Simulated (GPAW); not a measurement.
Records of electronic-structure calculations.

**Work function of 1T-PbSeTe monolayer at several levels**

The cell holds 3 atoms: 1 Te, 1 Pb and 1 Se. Its edges and angles: a = 4.034 Å, b = 4.034 Å, c = 21.712 Å, α = 90.0°, β = 90.0°, γ = 120.0°. Vacuum lies along c.

* method: GPAW, PAW setups; slab in vacuum (and 2 further levels or steps)
* program: GPAW 26.7.0
* settings of one run: mode pw, cutoff 400 eV, PBE, k mesh (9, 9), fermi-dirac smearing, smearing width 0.05 eV, nbands 200, dipole on, probe 6.8 Å, vac 9 Å
* cost: 9 runs, 26 min in all on 1 thread of AMD EPYC 7R13 (Zen 3), shared host (the runs of this entry)
* notes: The relaxation of atoms and cell ran in a fully periodic cell without the dipole layer, so the atoms of this polar layer felt a small spurious field. The layer’s cell and atoms come from the relaxation; spin-orbit coupling and temperature are left out.
* work function, upper and lower face: 5.620 and 5.276 eV
* dipole along the normal: -0.0270 e Å

With plane waves and PBE the work function is 5.62 eV on the upper face and 5.28 eV on the lower. The two faces differ by 0.34 eV, the step that the slab's dipole makes (e p/(ε0 A) gives 0.35 eV), so the dipole layer is needed.

[Hosts, paths, dates, database ids (printed as entryN), source tags and the programs' standing remarks are cut or masked in the printed files.]
